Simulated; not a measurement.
## What other settings do to the phonons of LaGaS3 (model cell, started as cubic perovskite with Ga in the octahedra)

Which inputs matter for the phonons of LaGaS3 (model cell, started as cubic perovskite with Ga in the octahedra), and which break the run?

Main program and level: unnamed code; DFT PBEsol, scalar-relativistic, plane waves, PAW; PAW set soft_1.

The structure was built from a prototype and need not be the compound's stable phase.

## Step 1: Set-up

The structure is cubic, space group Pm-3m (No. 221). Conventional cell: a = 4.679 Å, b = 4.679 Å, c = 4.679 Å, α = 90.00°, β = 90.00°, γ = 90.00°. Nearest to La lie 12 S at 3.31 Å. Ga has 6 S at 2.34 Å nearest. Nearest to S lie 2 Ga at 2.34 Å and 4 La at 3.31 Å. Farther neighbours and most contacts between anions are not listed.

## Step 2: Linear response at the zone centre

The cell comes from relaxations at this level that are not shown. The zone centre comes first: it holds the modes that light can see, as far as symmetry allows. No field response is asked, since the mesh shows no gap.

input.yaml reads:

```yaml
crystal:
  lattice:
    - [4.6785878409, 0.0, 0.0]
    - [0.0, 4.6785878409, 0.0]
    - [0.0, 0.0, 4.6785878409]
  atoms:
    - { symbol: La, position: [0.0, 0.0, 0.0] }
    - { symbol: Ga, position: [0.5, 0.5, 0.5] }
    - { symbol: S, position: [0.5, 0.5, 0.0] }
    - { symbol: S, position: [0.5, 0.0, 0.5] }
    - { symbol: S, position: [0.0, 0.5, 0.5] }
kpoints:
  mp_grid: { grid: [8, 8, 8] }
hamiltonian:
  xc: pbesol
  pseudopotentials: { kind: paw, paw: { folder: soft_1 }, xc_functional: pbe }
scf:
  occupations: { method: methfessel_paxton, width: 0.2 }
output:
  eigenvalues: true
phonons:
  method: dfpt
```

Command:

```bash
$ dft run input.yaml --threads 8 --pin off --max-ram 16384MiB --backend cpu --events-out ev --progress --plain --runs-dir out
```

Numbers of over 12 decimals in the logs are rounded to 6 here.

What it wrote:

```text
zone centre: on kpoints.mp_grid the ground state, and the responses unless they are solved on pairs of k-points, stand on 125 of the mesh's 512 k-points, reduced under 8 symmetry operations, with k and −k counted as one. Each operation leaves every solved displacement unchanged or reverses it
Engine: dft, aarch64-unknown-linux-gnu
Pseudopotentials: kind: paw
Pseudopotential: La, paw, valence charge 11, recommended cutoff 420 eV (normal), soft_1/La.paw
Pseudopotential: Ga, paw, valence charge 13, recommended cutoff 420 eV (normal), soft_1/Ga.paw
Pseudopotential: S, paw, valence charge 6, recommended cutoff 420 eV (normal), soft_1/S.paw
Functional definition: PBEsol
  exchange = pbesol_x
  correlation = pbesol_c
Crystal: 5 atoms, lattice volume = 102.410 Å³
Basis set: ecut = 420 eV, 2007 PW (Γ), exchange–correlation on 64×64×64 points (8 copies of the dense FFT grid, shifted against one another)
Bands: 26, of which v1, the nominal top of the filled ones, is band 21 counted from 1 (20 counted from 0)
Symmetry: 48 space group operations
k-points: 125 of 512 (irreducible under 8 space group operations)
Non-local potential: La, projectors of the file, l = 0: 3, l = 1: 2, l = 2: 2, l = 3: 3
Non-local potential: Ga, projectors of the file, l = 0: 2, l = 1: 2, l = 2: 3, l = 3: 1
Non-local potential: S, projectors of the file, l = 0: 2, l = 1: 2, l = 2: 1
PAW form: soft (Blöchl's): semilocal exchange-correlation on the pseudo side does not see the compensation charge
PAW frozen core: La, regenerated for the run's functional, and the local potential with it (the file was generated under x = pbe(κ = 0.804, μ = 0.219515), c = pbe(β = 0.066725))
PAW frozen core: Ga, regenerated for the run's functional, and the local potential with it (the file was generated under x = pbe(κ = 0.804, μ = 0.219515), c = pbe(β = 0.066725))
PAW frozen core: S, regenerated for the run's functional, and the local potential with it (the file was generated under x = pbe(κ = 0.804, μ = 0.219515), c = pbe(β = 0.066725))
PAW one-centre angular grid: La, 590 points (default); XC on 64 Gauss nodes
PAW one-centre angular grid: Ga, 590 points (default); XC on 64 Gauss nodes
PAW one-centre angular grid: S, 110 points (default); XC on 64 Gauss nodes
Initial density: superposition of atomic densities (chi_scale 0.1, normalization cell, long waves kept (reshape's long-wave potential 0.00 eV rms))
Initial wavefunctions: pseudopotential atomic-orbital guess
Functional: x = pbesol(κ = 0.804, μ = 0.123457), c = pbesol(β = 0.046)
SCF iter   1: F=—  HF=-12565.457472 eV  |F-HF|=—  |Δ(HF+E_count)|=         —  Δρ=3.95e-2  dr2=2.44e0  ethr=3.10e-3  ⟨swp⟩=7.7  Hψ=57247  notcnv=0  defer=87
automatic band count: the SCF goes on with 31 bands, as 26 were too few: they end inside the smearing window of the response
automatic band count: the SCF goes on with 41 bands, as 31 were too few: they end inside the smearing window of the response
preconditioner: auto → Kerker (q_TF=auto, 2.352 Å⁻¹)  [metal: Δε(μ)=0.036 eV  Ē_g=12.885 eV  σ=0.200 eV  W_gap=0.15  n_scr=26 (ndim 8)  ℏωp=23.2 eV  f_vac=0.000  D(μ)=1.47/eV (n_scr^D=6)]
SCF iter   2: F=—  HF=-12565.252640 eV  |F-HF|=—  |Δ(HF+E_count)|=   2.05e-1  S|Δr|=    0.00e0  Δρ=2.45e-2  dr2=9.66e-1  ethr=3.10e-3  ⟨swp⟩=1.9  Hψ=6711  notcnv=0  defer=287
SCF iter   3: F=—  HF=-12565.105671 eV  |F-HF|=—  |Δ(HF+E_count)|=   1.47e-1  S|Δr|=    0.00e0  Δρ=7.90e-3  dr2=1.16e-1  ethr=2.30e-3  ⟨swp⟩=2.0  Hψ=6128  notcnv=0  defer=287
SCF iter   4: F=—  HF=-12565.082801 eV  |F-HF|=—  |Δ(HF+E_count)|=   2.29e-2  S|Δr|=    0.00e0  Δρ=5.08e-3  dr2=4.24e-2  ethr=2.77e-4  ⟨swp⟩=2.0  Hψ=8589  notcnv=0  defer=623
SCF iter   5: F=—  HF=-12565.071866 eV  |F-HF|=—  |Δ(HF+E_count)|=   1.09e-2  S|Δr|=    0.00e0  Δρ=1.99e-3  dr2=2.04e-3  ethr=1.01e-4  ⟨swp⟩=2.0  Hψ=7826  notcnv=0  defer=723
SCF iter   6: F=—  HF=-12565.070980 eV  |F-HF|=—  |Δ(HF+E_count)|=   8.86e-4  S|Δr|=    0.00e0  Δρ=4.62e-4  dr2=2.11e-4  ethr=4.86e-6  ⟨swp⟩=2.6  Hψ=5578  notcnv=0  defer=752
SCF iter   7: F=—  HF=-12565.070933 eV  |F-HF|=—  |Δ(HF+E_count)|=   4.69e-5  S|Δr|=    0.00e0  Δρ=5.19e-5  dr2=5.99e-6  ethr=5.03e-7  ⟨swp⟩=2.1  Hψ=5977  notcnv=0  defer=752
SCF iter   8: F=—  HF=-12565.070931 eV  |F-HF|=—  |Δ(HF+E_count)|=   1.56e-6  S|Δr|=    0.00e0  Δρ=1.42e-5  dr2=5.90e-7  ethr=1.43e-8  ⟨swp⟩=2.0  Hψ=6286  notcnv=0  defer=752
SCF iter   9: F=—  HF=-12565.070931 eV  |F-HF|=—  |Δ(HF+E_count)|=   5.11e-7  S|Δr|=    0.00e0  Δρ=4.17e-6  dr2=3.04e-8  ethr=1.41e-9  ⟨swp⟩=2.2  Hψ=5997  notcnv=0  defer=928
SCF iter  10: F=—  HF=-12565.070931 eV  |F-HF|=—  |Δ(HF+E_count)|=  5.91e-10  S|Δr|=    0.00e0  Δρ=6.47e-7  dr2=4.38e-10  ethr=7.24e-11  ⟨swp⟩=2.1  Hψ=5196  notcnv=0  defer=928
SCF iter  11: F=—  HF=-12565.070931 eV  |F-HF|=—  |Δ(HF+E_count)|=  1.16e-10  S|Δr|=    0.00e0  Δρ=1.59e-7  dr2=3.30e-11  ethr=1.04e-12  ⟨swp⟩=2.1  Hψ=6289  notcnv=0  defer=928
SCF iter  12: F=-12565.070931 eV  HF=-12565.070931 eV  |F-HF|=0.00e0  |Δ(HF+E_count)|=  3.64e-12  S|Δr|=    0.00e0  Δρ=4.45e-8  dr2=1.55e-12  ethr=1.00e-12  ⟨swp⟩=13.4  Hψ=31782  notcnv=0
SCF 1 converged in 12 iterations: F = -12565.070931 eV  dr2 = 1.55e-12
  greatest PAW one-centre occupation: 0.995 electrons in one spin orbital (limit 2), on the Ga atom at site 1 (counted from 0), in its partial waves of l = 2
DFPT response loops at Γ: preconditioner auto → Kerker (q_TF=auto, 2.352 Å⁻¹) (partly filled bands, converged f_vac=0.000); β = 1.00, the filter's whole step (`scf.mixing.beta` (0.50) is not read by the response loops under this deck's `scf.mixing.preconditioner`; to damp them name `kerker` or `kerker_dos`, under which they read `scf.mixing.beta`, and type it under 1.00, their step now; both keys bind the ground state too); Broyden in place of MSR1
SCF converged after 12 iterations
Stability not checked: this state was not tested for a lower state beside it, because cold or Methfessel-Paxton smearing, or corrected tetrahedra, fill the levels in a way that the test cannot read (fill_not_monotonic; see scf.lower_state_search)
Free energy (F): -12565.070931 eV
Harris-Foulkes:  -12565.070931 eV  (|F-HF|=0.00e0)
Internal energy: -12565.074777 eV  (E = F + TS)
E sigma→0 (E₀):  -12565.071892 eV
Entropy (-TS):   0.003846 eV (0.769 meV/atom)
Fermi energy:    9.243907 eV
--- Per-component energies (eV) ---
  E_band       = -45.771707
  E_kinetic    = 614.289070
  E_local      = -2293.233446  (includes V_loc(G=0)·N_el)
  E_nonlocal   = 104.968727
  E_hartree    = 1247.952263
  E_xc         = -469.357630
  E_vxc        = -449.492817  (∫ρ·V_xc dr)
  E_paw        = -9062.472229  (= ΣΔE_a)
  E_vpaw       = -518.207559  (= ΣTr[D̂ρ^β])
  E_aug_tail   = -0.000218  (compensation charges beyond the density's cutoff)
  E_ewald      = -2708.439177
  E_core_change = 1.217863  (= ΣΔE_core)
  E_smearing   = 0.003846  (= −TS)
  E_closure    = 0.000000  (closes the sum)
  Σ components = -12565.070931   (vs F -12565.070931, Δ=0.00e0)
--- Band table (eV; the first three rows and the last of 125) ---
  k-point 0: bands = [... 17 lower, 7.8415, 7.8415, 8.8069, 8.8069, 8.8069, 10.6306, 10.6306, 11.1184, ... 16 higher]
  k-point 1: bands = [... 17 lower, 7.7078, 7.7078, 8.6897, 8.6897, 8.7969, 10.7507, 10.8742, 11.0962, ... 16 higher]
  k-point 2: bands = [... 17 lower, 7.4575, 7.4575, 8.4091, 8.4091, 9.5470, 10.9537, 11.0653, 11.0770, ... 16 higher]
  k-point 124: bands = [... 17 lower, 8.9227, 9.3992, 9.3992, 9.3992, 11.0832, 11.0832, 11.0832, 11.1373, ... 16 higher]
--- Phonons (Γ-DFPT): 4 representative perturbations + reference, on 125 of 512 k-points (Σ response iterations 13) ---
  k mesh reduced under 8 symmetry operations, with k and −k counted as one. Each operation leaves every solved displacement unchanged or reverses it
  ASR residual: 7.565e-5 → 0.000e0 eV/Å²; symmetrization residual: 5.025e-6 eV/Å²
  ASR residual per site (eV/Å²): 1.07e-5 7.57e-5 1.64e-5 1.64e-5 1.64e-5
  Γ frequencies (cm⁻¹): -102.44 -102.44 -102.44 -98.45 -98.45 -98.45 0.00 0.00 0.00 49.53 49.53 49.53 356.78 356.78 356.78
  non-analytic LO–TO correction: not included (Born effective charges unavailable; polar crystals: no LO–TO splitting at Γ)
```

Wall time 30 s (8 threads of Arm Neoverse V1, shared host); peak memory 1.7 GiB; 3.6 min of CPU time.

Numbers from this step:

| Item | Value |
| --- | --- |
| volume per atom | 20.48 Å³ |
| gap on the k-mesh | 0 eV |
| sum-rule residual before enforcement | 7.57e-5 eV/Å² |
| point group | m-3m |
| highest optical mode at the zone centre (no LO-TO term) | 356.8 cm⁻¹ |
| lowest optical zone-centre mode | -102.4 cm⁻¹ |

Patterns of degenerate modes are one choice out of their space. Modes at Γ, with each element's share of the kinetic energy (negative means imaginary):

```csv
mode,frequency (cm⁻¹),symmetry,La %,Ga %,S %
1,-102.4,T1u,28,2,70
2,-102.4,T1u,28,2,70
3,-102.4,T1u,28,2,70
4,-98.5,T2u,0,0,100
5,-98.5,T2u,0,0,100
6,-98.5,T2u,0,0,100
7,0.0,acoustic,46,23,32
8,0.0,acoustic,46,23,32
9,0.0,acoustic,46,23,32
10,49.5,T1u,27,59,14
11,49.5,T1u,27,59,14
12,49.5,T1u,27,59,14
13,356.8,T1u,0,16,84
14,356.8,T1u,0,16,84
15,356.8,T1u,0,16,84
```

Displacements in mode 3 (-102.4 cm⁻¹), the largest set to 1:
```
La1  0.00 -0.43  0.40
Ga2  0.00 -0.16  0.15
S3   0.00  1.00 -0.20
S4   0.00  0.21 -0.93
S5   0.00  1.00 -0.93
```

Displacements in mode 15 (356.8 cm⁻¹), the largest set to 1:
```
La1  0.00  0.00  0.00
Ga2  0.00 -0.30  0.24
S3   0.00 -0.16 -0.78
S4   0.00  1.00  0.13
S5   0.00 -0.16  0.13
```

Before it was imposed, the acoustic sum rule was missed by 7.6e-5 eV/Å². Small misses are needed for a sound result but don't prove that mesh and cutoff are converged. The lowest optical mode is imaginary, 102.4i cm⁻¹, so the energy falls along it.

## Step 3: Phonons on a q mesh

Stability and thermal properties need the whole zone. Linear response on a 4×4×4 q mesh gives force constants as far as a supercell of that size would.

input.yaml: that of step 2 with these lines changed.

```diff
@@ -22 +22,8 @@
   method: dfpt
+  qmesh: [4, 4, 4]
+  temperatures: { t_max: 1000, t_step: 50 }
+  qpath:
+    path:
+      - [[0.0, 0.0, 0.0], [0.0, 0.5, 0.0], [0.5, 0.5, 0.0], [0.0, 0.0, 0.0], [0.5, 0.5, 0.5], [0.0, 0.5, 0.0]]
+      - [[0.5, 0.5, 0.5], [0.5, 0.5, 0.0]]
+    npoints: 10
```

What it wrote:

```text
[...]
Crystal: 5 atoms, lattice volume = 102.410 Å³
Basis set: ecut = 420 eV, 2007 PW (Γ), exchange–correlation on 64×64×64 points (8 copies of the dense FFT grid, shifted against one another)
Bands: 26, of which v1, the nominal top of the filled ones, is band 21 counted from 1 (20 counted from 0)
Symmetry: 48 space group operations
k-points: 35 of 512
[...]
SCF iter   1: F=—  HF=-12565.457446 eV  |F-HF|=—  |Δ(HF+E_count)|=         —  Δρ=3.95e-2  dr2=2.44e0  ethr=3.10e-3  ⟨swp⟩=7.8  Hψ=16072  notcnv=0  defer=21
[...]
SCF iter  12: F=-12565.070931 eV  HF=-12565.070931 eV  |F-HF|=1.82e-12  |Δ(HF+E_count)|=  7.28e-12  S|Δr|=    0.00e0  Δρ=4.64e-8  dr2=1.49e-12  ethr=1.00e-12  ⟨swp⟩=13.6  Hψ=8862  notcnv=0
SCF 1 converged in 12 iterations: F = -12565.070931 eV  dr2 = 1.49e-12
[...]
iter 1 solved again at ethr=1.28e-7 eV; its pass at ethr=3.10e-3 eV (dr2=5.37e-5 eV) is discarded
SCF iter   1: F=—  HF=-12565.070932 eV  |F-HF|=—  |Δ(HF+E_count)|=         —  Δρ=6.92e-7  dr2=5.03e-10  ethr=1.28e-7  ⟨swp⟩=4.9  Hψ=7391  notcnv=0
eigensolver tolerance schedule: the retry pair's looser diagonalisation over-reported the residual by 106750.34 of it (diagonalisation noise at an unbounded share of the residual, at the tolerance the schedule requests for it); recorded, not acted on — ethr = c·dr2/N_el stays at c = 1.0e-1
[...]
SCF iter   2: F=—  HF=-12565.070931 eV  |F-HF|=—  |Δ(HF+E_count)|=   8.02e-7  S|Δr|=    0.00e0  Δρ=4.38e-7  dr2=2.29e-10  ethr=1.20e-12  ⟨swp⟩=4.7  Hψ=2823  notcnv=0
[...]
SCF iter   5: F=-12565.070931 eV  HF=-12565.070931 eV  |F-HF|=5.46e-12  |Δ(HF+E_count)|=  5.46e-12  S|Δr|=    0.00e0  Δρ=7.61e-8  dr2=5.38e-12  ethr=1.00e-12  ⟨swp⟩=3.2  Hψ=2005  notcnv=0
SCF 2 converged in 5 iterations: F = -12565.070931 eV  dr2 = 5.38e-12
phonons: the bands overlap, so this run is a metal and interpolates without the dipole-dipole term. If the crystal is really an insulator or semiconductor, its LO-TO splitting is missing
NSCF: frozen V_eff on 35 k-points
WARN: eigensolver did not converge in 2 slots of this pass, the one above among them; of largest residual over every band (k=15): 1 band(s) unlocked (lowest unlocked band 40, counted from 0; max residual 4.41e-5 eV among the unlocked bands, 4.41e-5 eV over every band); of lowest unlocked band (k=2): band 40
[...]
DFPT response loops at q = (0, 0, 0) (fractional): preconditioner auto → Kerker (q_TF=auto, 2.352 Å⁻¹) (partly filled bands, converged f_vac=0.000); β = 1.00, the filter's whole step (`scf.mixing.beta` (0.50) is not read by the response loops under this deck's `scf.mixing.preconditioner`; to damp them name `kerker` or `kerker_dos`, under which they read `scf.mixing.beta`, and type it under 1.00, their step now; both keys bind the ground state too); Broyden in place of MSR1
[...]
SCF converged after 12 iterations
[...]
Free energy (F): -12565.070931 eV
[...]
Internal energy: -12565.074777 eV  (E = F + TS)
E sigma→0 (E₀):  -12565.071892 eV
Entropy (-TS):   0.003846 eV (0.769 meV/atom)
Fermi energy:    9.243907 eV
[...]
--- Band table (eV; the first three rows and the last of 35) ---
  k-point 0: bands = [... 17 lower, 7.8415, 7.8415, 8.8069, 8.8069, 8.8069, 10.6306, 10.6306, 11.1184, ... 16 higher]
  k-point 1: bands = [... 17 lower, 7.7078, 7.7078, 8.6897, 8.6897, 8.7969, 10.7507, 10.8742, 11.0962, ... 16 higher]
  k-point 2: bands = [... 17 lower, 7.4575, 7.4575, 8.4091, 8.4091, 9.5470, 10.9537, 11.0653, 11.0770, ... 16 higher]
  k-point 34: bands = [... 17 lower, 8.9227, 9.3992, 9.3992, 9.3992, 11.0832, 11.0832, 11.0832, 11.1373, ... 16 higher]
--- Phonons (Γ-DFPT): 4 representative perturbations + reference (Σ response iterations 13) ---
  ASR residual: 8.147e-5 → 0.000e0 eV/Å²; symmetrization residual: 5.324e-6 eV/Å²
  ASR residual per site (eV/Å²): 7.86e-6 8.15e-5 1.65e-5 1.65e-5 1.65e-5
[...]
--- Phonons (arbitrary-q DFPT): 10 irreducible q on the 4×4×4 mesh ---
  q = [0.0000, 0.0000, 0.0000] (star 1, of the zone-centre solve; hermiticity 8.89e-7, symmetrization 2.98e-12): -102.44 -102.44 -102.44 -98.45 -98.45 -98.45 -0.00 0.00 0.00 49.53 49.53 49.53 356.78 356.78 356.78
  q = [0.0000, 0.0000, 0.2500] (star 6, 9 solved perturbations in 1560 linear systems a pass and spin channel, the states on 200 of 512 k-point pairs; hermiticity 7.11e-7, symmetrization 2.80e-12): -94.76 -94.76 -81.03 -81.03 -80.37 26.13 32.42 32.42 62.02 62.02 75.53 139.58 356.73 359.03 359.03
[...]
q = [0.0000, 0.2500, -0.5000] (star 12, 15 solved perturbations on 200 of 512 k-point pairs; hermiticity 6.50e-7, symmetrization 2.96e-7): -144.67 -87.43 -85.34 -68.11 -33.79 35.02 72.18 79.48 85.64 157.57 162.82 210.95 278.30 366.02 394.09
[...]
sum rule: each row above includes the acoustic sum rule's correction from the zone centre's row sums; it moved no ω² by more than (0.56 cm⁻¹)²
  mesh force constants: q→R imaginary residual 7.32e-19; ASR residual 8.147e-5 → 0.000e0 eV/Å²; symmetrization residual 2.487e-14 eV/Å²
  interpolated dispersion: 62 rows × 15 modes
  density of states and harmonic sums: on the 16×16×16 q-mesh, interpolated from the force constants of a 4×4×4 supercell (no non-analytic term)
  largest difference from the sums on the solved wave vectors: F 4.28e-2 eV, S 5.10e-5 and C_V 1.08e-5 eV/K
  zero-point energy: 0.112531 eV/cell   skipped modes (ω ≤ 0): 874, of them read as no rigid motion or as one in doubt: 871 (5.219e0 modes/cell left out, lowest -185.03 cm⁻¹)   left out of the sums: 3.48e-1 of the cell's modes: C_V's classical limit lies that fraction below 3 k_B per atom; for a crystal, a wire or a layer, F and S can be off by more, and a phonons.interpolated_qmesh denser along its periods is the remedy for the sampling
```

The job ended after 11 min (8 threads; peak memory 4.4 GiB).

Numbers from this step:

```yaml
sum_rule_residual_before_enforcement: 8.15e-5 eV/Å²
lowest_frequency_on_the_path: -185.0 cm⁻¹
highest_frequency_on_the_path_or_at_a_solved_wavevector: 431.3 cm⁻¹
lowest_mode_on_the_q_mesh_acoustic_modes_at_gamma_apart: -185.0 cm⁻¹
```

Frequencies (cm⁻¹) solved at each irreducible wavevector; negative means imaginary. Frequencies by wavevector, by row:

```csv
q in reciprocal lattice units,star,mode 1,mode 2,mode 3,mode 4,mode 13,mode 14,mode 15
0 0 0,1,-102.4,-102.4,-102.4,-98.5,356.8,356.8,356.8
0 0 0.25,6,-94.8,-94.8,-81,-81,356.7,359,359
0 0 -0.5,3,-89.3,-89.3,-57.2,-57.2,350.4,363.1,363.1
0 0.25 0.25,12,-135.1,-106.1,-79.7,-64.3,309.4,362,389.2
0 0.25 -0.5,12,-144.7,-87.4,-85.3,-68.1,278.3,366,394.1
0 -0.5 -0.5,3,-164.7,-109,-109,-18.7,223,369.8,398.5
0.25 0.25 0.25,8,-144.1,-129.4,-129.4,-59.3,307.1,307.1,413.3
0.25 0.25 -0.5,12,-153.9,-139.7,-130.6,-62.3,264.1,306.1,419.4
0.25 -0.5 -0.5,6,-174.1,-150,-150,-56.3,225.3,287.5,425
-0.5 -0.5 -0.5,1,-185,-185,-185,-63.9,226.2,226.2,431.3
```

Symmetry leaves 10 wavevectors to solve. The lowest mode among them, the acoustic zeros apart, lies at q = (-0.5, -0.5, -0.5) and is imaginary, 185.0i cm⁻¹, so the energy falls along it.

## Step 4: Test: Raman on, field off

The change under test: Raman on, field off. Against the base run the input also has no q mesh and a cap on SCF iterations.

This step: DFT PBEsol, scalar-relativistic, plane waves, PAW.

input.yaml, the sections that differ from step 3:

```yaml
scf:
  occupations: { method: methfessel_paxton, width: 0.2 }
  max_iter: 50
phonons:
  method: dfpt
  raman: true
  dielectric: false
# crystal, kpoints, hamiltonian, output: as in step 3
```

What it wrote:

```text
Error: invalid value for `phonons.raman`: set without dielectric: true under method: dfpt — Raman tensors are formed of the response to a field; remove raman, or set dielectric: true
```

The job ended after 0.03 s (8 threads; peak memory 0.031 GiB).

The program refused the input before any cycle.

The program's message: “Error: invalid value for `phonons.raman`: set without dielectric: true under method: dfpt — Raman tensors are formed of the response to a field; remove raman, or set dielectric: true”

The fault put into the input: Raman tensors without the field response.

(Part 1 of 2 ends here.)

[Logs are printed without paths, hosts, clocks, repeated set-up lines and the standing remarks that a program may print on its own settings, such as how far it seeks lower states.]

[Hosts, paths, dates, database ids (printed as entryN), source tags and the programs' standing remarks are cut or masked in the printed files.]
